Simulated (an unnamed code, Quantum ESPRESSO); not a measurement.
## BaTiO3 (Barioperovskite): modes at Γ and the response to a field

Which modes does BaTiO3 (Barioperovskite) have at the zone centre?

Program: Quantum ESPRESSO 7.5. Level of theory: DFT LDA, scalar-relativistic, plane waves, PseudoDojo norm-conserving pseudopotentials. Results are calculated unless marked as measured.

### Step 1. The starting structure

It takes space group Amm2 (No. 38, orthorhombic). Conventional cell: a = 3.986 Å, b = 5.674 Å, c = 5.690 Å, α = 90.00°, β = 90.00°, γ = 90.00°. Ba has 12 O at 2.77 to 2.92 Å nearest. Nearest to Ti lie 6 O at 1.93 to 2.09 Å. O has 2 Ti at 2.00 Å and 4 Ba at 2.77 to 2.92 Å nearest. Nearest to O lie 2 Ti at 1.93 to 2.09 Å and 4 Ba at 2.81 to 2.84 Å. Farther neighbours and most contacts between anions are not listed.

### Step 2. A first look

Before anything dear is run, a loose run with smearing shows whether this is a metal and how far the cell is from rest.

Contents of probe.in:

```
&CONTROL
  calculation = 'scf'
  prefix      = 'x'
  outdir      = './tmp'
  pseudo_dir  = './pseudo'
  tprnfor     = .true.
  tstress     = .true.
  verbosity   = 'high'
/
&SYSTEM
  ibrav       = 0
  nat         = 5
  ntyp        = 3
  ecutwfc     = 84.0
  occupations = 'smearing'
  smearing    = 'gaussian'
  degauss     = 0.01
/
&ELECTRONS
  conv_thr         = 1.0d-07
  mixing_beta      = 0.7
  electron_maxstep = 100
/
ATOMIC_SPECIES
 Ba    137.3270  Ba.upf
 Ti     47.8670  Ti.upf
 O      15.9990  O.upf
CELL_PARAMETERS angstrom
     3.985500000    0.000000000    0.000000000
     0.000000000    2.836900000    2.845150000
     0.000000000   -2.836900000    2.845150000
ATOMIC_POSITIONS crystal
 Ba     0.000000000   0.000000000   0.000000000
 Ti     0.500000000   0.512400000   0.512400000
 O      0.000000000   0.487400000   0.487400000
 O      0.500000000   0.505240000   0.991840000
 O      0.500000000   0.991840000   0.505240000
K_POINTS automatic
 4 4 4 0 0 0
```

On the command line:

```bash
$ OMP_NUM_THREADS=1 mpirun -n 4 pw.x -nk 4 -in probe.in > probe.out
```

The log of the run:

```text
[banners, grids, parts of the stress and lines that vanish by symmetry left out]
Program PWSCF v.7.5
     Message from routine setup:
     using ibrav=0 with symmetry is DISCOURAGED, use correct ibrav instead
[...]
kinetic-energy cutoff     =      84.0000  Ry
     charge density cutoff     =     336.0000  Ry
     scf convergence threshold =      1.0E-07
[...]
Exchange-correlation= SLA  PW   NOGX NOGC
                           (   1   4   0   0   0   0   0)
[...]
4 Sym. Ops. (no inversion) found
[...]
(     0          1          0      )
                  (     0          0          1      )
[...]
(  0.0000000  1.0000000  0.0000000 )
                  (  0.0000000  0.0000000  1.0000000 )
[...]
(     0          0          1      )
                  (     0          1          0      )
[...]
(  0.0000000  1.0000000  0.0000000 )
                  (  0.0000000  0.0000000  1.0000000 )
[...]
number of k points=    21  Gaussian smearing, width (Ry)=  0.0100
[...]
End of self-consistent calculation
[...]
the Fermi energy is    10.8151 ev
!    total energy              =    -274.79080827 Ry
[...]
convergence has been achieved in  14 iterations
[...]
atom    1 type  1   force =     0.00000000    0.00000000    0.00650674
     atom    2 type  2   force =     0.00000000   -0.00000000    0.01256214
     atom    3 type  3   force =     0.00000000    0.00000000    0.00760193
     atom    4 type  3   force =     0.00000000    0.00297923   -0.01333540
     atom    5 type  3   force =     0.00000000   -0.00297923   -0.01333540
[...]
Total force =     0.025127     Total SCF correction =     0.000023
[...]
total   stress  (Ry/bohr**3)                   (kbar)     P=      -83.07
[...]
XML data file, charge density, pseudopotentials, collected wavefunctions

   JOB DONE.
```

It took 15 s on 4 MPI ranks of Arm Neoverse V2, shared host; 60 s of CPU time.

Read from the output:

```yaml
volume_per_atom: 12.87 Å³
pressure: -8.307 GPa
gap_on_the_k_mesh: 1.812 eV
```

A gap of 1.8 eV opens on this mesh, so the crystal is taken as an insulator; the start stands at -8.3 GPa.

### Step 3. Relaxation

The relaxation runs at a cutoff a fifth above that of the response, since stress converges more slowly with the basis than frequencies do. Forces and stress are brought to rest with tight thresholds.

Contents of relax.in:

```
&CONTROL
  calculation   = 'vc-relax'
  prefix        = 'x'
  outdir        = './tmp'
  pseudo_dir    = './pseudo'
  tprnfor       = .true.
  tstress       = .true.
  forc_conv_thr = 2.0d-05
  etot_conv_thr = 1.0d-07
  nstep         = 40
/
&SYSTEM
  ibrav       = 0
  nat         = 5
  ntyp        = 3
  ecutwfc     = 101
  occupations = 'fixed'
  nbnd        = 22
/
&ELECTRONS
  conv_thr         = 1.0d-11
  mixing_beta      = 0.7
  electron_maxstep = 100
/
&IONS
/
&CELL
  press_conv_thr = 0.2
/
ATOMIC_SPECIES
 Ba    137.3270  Ba.upf
 Ti     47.8670  Ti.upf
 O      15.9990  O.upf
CELL_PARAMETERS angstrom
     3.985500000    0.000000000    0.000000000
     0.000000000    2.836900000    2.845150000
     0.000000000   -2.836900000    2.845150000
ATOMIC_POSITIONS crystal
 Ba     0.000000000   0.000000000   0.000000000
 Ti     0.500000000   0.512400000   0.512400000
 O      0.000000000   0.487400000   0.487400000
 O      0.500000000   0.505240000   0.991840000
 O      0.500000000   0.991840000   0.505240000
K_POINTS automatic
 6 6 6 0 0 0
```

On the command line:

```bash
$ OMP_NUM_THREADS=1 mpirun -n 4 pw.x -nk 4 -in relax.in > relax.out
```

The log of the run:

```text
[banners, grids, parts of the stress and lines that vanish by symmetry left out]
[banner, memory and clock lines left out]
Program PWSCF v.7.5

[...]
kinetic-energy cutoff     =     101.0000  Ry
     charge density cutoff     =     404.0000  Ry
     scf convergence threshold =      1.0E-11
[...]
energy convergence thresh.=      1.0E-07
     force convergence thresh. =      2.0E-05
     press convergence thresh. =      2.0E-01
     Exchange-correlation= SLA  PW   NOGX NOGC
                           (   1   4   0   0   0   0   0)
[...]
4 Sym. Ops. (no inversion) found
[...]
number of k points=    52
[...]
c_bands:  1 eigenvalues not converged
[...]
End of self-consistent calculation
[...]
highest occupied, lowest unoccupied level (ev):     9.9714   11.7917
!    total energy              =    -274.79160179 Ry
[...]
convergence has been achieved in  24 iterations
[...]
atom    1 type  1   force =     0.00000000    0.00000000    0.00639375
     atom    2 type  2   force =     0.00000000    0.00000000    0.00944406
     atom    3 type  3   force =     0.00000000    0.00000000    0.00884707
     atom    4 type  3   force =     0.00000000    0.00271415   -0.01234244
     atom    5 type  3   force =     0.00000000   -0.00271415   -0.01234244
     Total force =     0.022973     Total SCF correction =     0.000000
[...]
total   stress  (Ry/bohr**3)                   (kbar)     P=      -83.03
[...]
number of bfgs steps    =   0
[...]
CELL_PARAMETERS (angstrom)
[...]
ATOMIC_POSITIONS (crystal)
Ba              -0.0000000000        0.0005945955        0.0005945955
Ti               0.5000000000        0.5132782634        0.5132782634
O               -0.0000000000        0.4882227457        0.4882227457
O                0.5000000000        0.5043453378        0.9904390576
[...]
New effective cutoffs (rho, wfc):  415.88  104.03
[...]
End of self-consistent calculation
[...]
highest occupied, lowest unoccupied level (ev):    10.5902   12.5260
!    total energy              =    -274.79777020 Ry
[...]
convergence has been achieved in  11 iterations
[...]
atom    1 type  1   force =     0.00000000    0.00000000    0.00613060
     atom    2 type  2   force =     0.00000000    0.00000000    0.00058243
     atom    3 type  3   force =     0.00000000    0.00000000    0.00607748
     atom    4 type  3   force =     0.00000000   -0.00481560   -0.00639525
     atom    5 type  3   force =     0.00000000    0.00481560   -0.00639525
     Total force =     0.014249     Total SCF correction =     0.000000
[...]
total   stress  (Ry/bohr**3)                   (kbar)     P=       -7.68
[...]
number of bfgs steps    =   1
[...]
CELL_PARAMETERS (angstrom)
[...]
ATOMIC_POSITIONS (crystal)
[...]
New effective cutoffs (rho, wfc):  417.50  104.45
[...]
End of self-consistent calculation
[...]
highest occupied, lowest unoccupied level (ev):    10.6671   12.6204
!    total energy              =    -274.79802173 Ry
[...]
convergence has been achieved in  10 iterations
[...]
atom    1 type  1   force =     0.00000000    0.00000000    0.00509026
     atom    2 type  2   force =    -0.00000000    0.00000000   -0.00024046
     atom    3 type  3   force =     0.00000000   -0.00000000    0.00523779
     atom    4 type  3   force =    -0.00000000   -0.00495528   -0.00504379
[...]
Total force =     0.000331     Total SCF correction =     0.000000
[...]
total   stress  (Ry/bohr**3)                   (kbar)     P=        0.09
[...]
number of bfgs steps    =  12
[...]
highest occupied, lowest unoccupied level (ev):    10.6227   12.6410
!    total energy              =    -274.79871187 Ry
[...]
convergence has been achieved in  10 iterations
[...]
Total force =     0.000250     Total SCF correction =     0.000000
[...]
total   stress  (Ry/bohr**3)                   (kbar)     P=       -0.08
[...]
number of bfgs steps    =  13
[...]
highest occupied, lowest unoccupied level (ev):    10.6209   12.6407
!    total energy              =    -274.79871210 Ry
[...]
convergence has been achieved in  11 iterations
[...]
Total force =     0.000142     Total SCF correction =     0.000000
[...]
total   stress  (Ry/bohr**3)                   (kbar)     P=       -0.16
[...]
number of bfgs steps    =  14
[...]
New effective cutoffs (rho, wfc):  416.44  104.17
[...]
highest occupied, lowest unoccupied level (ev):    10.6208   12.6414
!    total energy              =    -274.79871219 Ry
[...]
convergence has been achieved in   9 iterations
[...]
Total force =     0.000051     Total SCF correction =     0.000000
[...]
total   stress  (Ry/bohr**3)                   (kbar)     P=       -0.09
[...]
number of bfgs steps    =  15
[...]
CELL_PARAMETERS (angstrom)
[...]
ATOMIC_POSITIONS (crystal)
[...]
New effective cutoffs (rho, wfc):  416.45  104.17
[...]
End of self-consistent calculation
[...]
highest occupied, lowest unoccupied level (ev):    10.6212   12.6419
!    total energy              =    -274.79871220 Ry
[...]
convergence has been achieved in   7 iterations
[...]
atom    3 type  3   force =     0.00000000    0.00000000    0.00000550
     atom    4 type  3   force =     0.00000000    0.00000619   -0.00000297
     atom    5 type  3   force =    -0.00000000   -0.00000619   -0.00000297
     Total force =     0.000012     Total SCF correction =     0.000001
[...]
total   stress  (Ry/bohr**3)                   (kbar)     P=       -0.02
[...]
bfgs converged in  17 scf cycles and  16 bfgs steps
[...]
End of BFGS Geometry Optimization
     Final enthalpy           =    -274.7987121966 Ry
     File ./tmp/x.bfgs deleted, as requested
[...]
CELL_PARAMETERS (angstrom)
[...]
ATOMIC_POSITIONS (crystal)
[...]
O                0.5000000000        0.4946415816        0.9886687033
O                0.5000000000        0.9886687033        0.4946415816
[...]
Final scf calculation at the relaxed structure.
[...]
kinetic-energy cutoff     =     101.0000  Ry
     charge density cutoff     =     404.0000  Ry
     scf convergence threshold =      1.0E-13
[...]
press convergence thresh. =      2.0E-01
     Exchange-correlation= SLA  PW   NOGX NOGC
                           (   1   4   0   0   0   0   0)
[...]
4 Sym. Ops. (no inversion) found
[...]
number of k points=    52
[...]
End of self-consistent calculation
[...]
highest occupied, lowest unoccupied level (ev):    10.6212   12.6419
!    total energy              =    -274.79870610 Ry
[...]
convergence has been achieved in  24 iterations
[...]
atom    1 type  1   force =    -0.00000000   -0.00000000   -0.00000162
     atom    2 type  2   force =     0.00000000    0.00000000    0.00000215
     atom    3 type  3   force =     0.00000000    0.00000000    0.00000524
     atom    4 type  3   force =     0.00000000    0.00000584   -0.00000289
     atom    5 type  3   force =    -0.00000000   -0.00000584   -0.00000289
     Total force =     0.000011     Total SCF correction =     0.000000
[...]
total   stress  (Ry/bohr**3)                   (kbar)     P=       -0.02
[...]
XML data file, charge density, pseudopotentials, collected wavefunctions
```

Elapsed: 11 min, on 4 MPI ranks; 43 min of CPU time.

Step by step:

```tsv
step	energy less that of the first step (eV)	largest force (eV/Å)	volume (Å³)
1	0.0000	0.3249	64.34
2	-0.0839	0.2058	61.65
3	-0.0873	0.1818	61.34
4	-0.0916	0.1217	61.14
5	-0.0952	0.0463	61.18
6	-0.0962	0.0441	61.35
7	-0.0965	0.0424	61.46
8	-0.0966	0.0318	61.50
9	-0.0967	0.0170	61.50
10	-0.0967	0.0070	61.50
11	-0.0967	0.0074	61.49
12	-0.0967	0.0073	61.50
13	-0.0967	0.0061	61.50
14	-0.0967	0.0039	61.51
15	-0.0967	0.0023	61.52
16	-0.0967	0.0009	61.52
17	-0.0967	0.0002	61.52
18	-0.0967	0.0002	61.52
```

```tsv
conventional cell, symmetrised	before	after	change
a (Å)	3.986	3.926	-1.5 %
b (Å)	5.674	5.593	-1.4 %
c (Å)	5.690	5.603	-1.5 %
volume (Å³/atom)	12.87	12.30	-4.4 %
```

The atoms that moved most (Å, as changes of fractional coordinates times the final cell):

```tsv
atom	dx	dy	dz	length
O4	0.000	-0.021	-0.039	0.044
O5	0.000	0.021	-0.039	0.044
O3	0.000	0.000	0.034	0.034
Ba1	0.000	0.000	0.027	0.027
Ti2	0.000	0.000	0.016	0.016
```

Final coordinates:

```cif
data_structure
_symmetry_space_group_name_H-M 'P 1'
_symmetry_Int_Tables_number 1
_cell_length_a 3.9264
_cell_length_b 3.9582
_cell_length_c 3.9582
_cell_angle_alpha 89.898
_cell_angle_beta 90.000
_cell_angle_gamma 90.000
_cell_volume 61.52
loop_
_atom_site_label
_atom_site_type_symbol
_atom_site_fract_x
_atom_site_fract_y
_atom_site_fract_z
_atom_site_occupancy
Ba1 Ba 0.00000 0.00487 0.00487 1
Ti2 Ti 0.50000 0.51518 0.51518 1
O3 O 0.00000 0.49352 0.49352 1
O4 O 0.50000 0.49464 0.98867 1
O5 O 0.50000 0.98867 0.49464 1
```

The last row of the table of steps is pw.x's closing run on a basis chosen anew for the final cell, so its energy can jump.

Read from the output:

```
volume per atom   : 12.30 Å³
pressure          : -0.002667 GPa
gap on the k-mesh : 2.021 eV
```

The volume changes by -4.4 % from the cell with which this run began.

### Step 4. Ground state

The response is built on this ground state, so it is converged far tighter than an energy would need. With a gap, occupations are fixed, which also allows the response to an electric field.

Contents of scf.in:

```
&CONTROL
  calculation = 'scf'
  prefix      = 'x'
  outdir      = './tmp'
  pseudo_dir  = './pseudo'
  tprnfor     = .true.
  tstress     = .true.
/
&SYSTEM
  ibrav       = 0
  nat         = 5
  ntyp        = 3
  ecutwfc     = 84.0
  occupations = 'fixed'
  nbnd        = 22
/
&ELECTRONS
  conv_thr         = 1.0d-12
  mixing_beta      = 0.7
  electron_maxstep = 100
/
ATOMIC_SPECIES
 Ba    137.3270  Ba.upf
 Ti     47.8670  Ti.upf
 O      15.9990  O.upf
CELL_PARAMETERS angstrom
     3.926449056    0.000000000    0.000000000
     0.000000000    2.796404123    2.801381932
     0.000000000   -2.796404123    2.801381932
ATOMIC_POSITIONS crystal
 Ba     0.000000000   0.004868434   0.004868434
 Ti     0.500000000   0.515183757   0.515183757
 O      0.000000000   0.493517525   0.493517525
 O      0.500000000   0.494641582   0.988668703
 O      0.500000000   0.988668703   0.494641582
K_POINTS automatic
 6 6 6 0 0 0
```

On the command line:

```bash
$ OMP_NUM_THREADS=1 mpirun -n 4 pw.x -nk 4 -in scf.in > scf.out
```

The log of the run:

```text
[banners, grids, parts of the stress and lines that vanish by symmetry left out]
[banner, memory and clock lines left out]
Program PWSCF v.7.5

[...]
kinetic-energy cutoff     =      84.0000  Ry
     charge density cutoff     =     336.0000  Ry
     scf convergence threshold =      1.0E-12
[...]
Exchange-correlation= SLA  PW   NOGX NOGC
                           (   1   4   0   0   0   0   0)
[...]
4 Sym. Ops. (no inversion) found
[...]
number of k points=    52
[...]
End of self-consistent calculation
[...]
highest occupied, lowest unoccupied level (ev):    10.6212   12.6419
!    total energy              =    -274.79864189 Ry
[...]
convergence has been achieved in  19 iterations
[...]
atom    1 type  1   force =     0.00000000    0.00000000   -0.00000265
     atom    2 type  2   force =     0.00000000    0.00000000    0.00000065
     atom    3 type  3   force =     0.00000000    0.00000000    0.00000645
     atom    4 type  3   force =     0.00000000    0.00000636   -0.00000223
     atom    5 type  3   force =     0.00000000   -0.00000636   -0.00000223
     Total force =     0.000012     Total SCF correction =     0.000000
[...]
total   stress  (Ry/bohr**3)                   (kbar)     P=       -0.33
[...]
XML data file, charge density, pseudopotentials, collected wavefunctions
```

Elapsed: 43 s, on 4 MPI ranks; 2.8 min of CPU time.

This step gave:

| Item | Value |
| --- | --- |
| pressure | -0.03333 GPa |

The cell stands at -0.033 GPa, close enough for phonons.

(Continued in part 2 of 4.)

[Host names and launcher messages were left out of these logs when they were recorded.]

[Logs are printed without paths, hosts, clocks, repeated set-up lines and the standing remarks that a program may print on its own settings, such as how far it seeks lower states.]

[Hosts, paths, dates, database ids (printed as entryN), source tags and the programs' standing remarks are cut or masked in the printed files.]
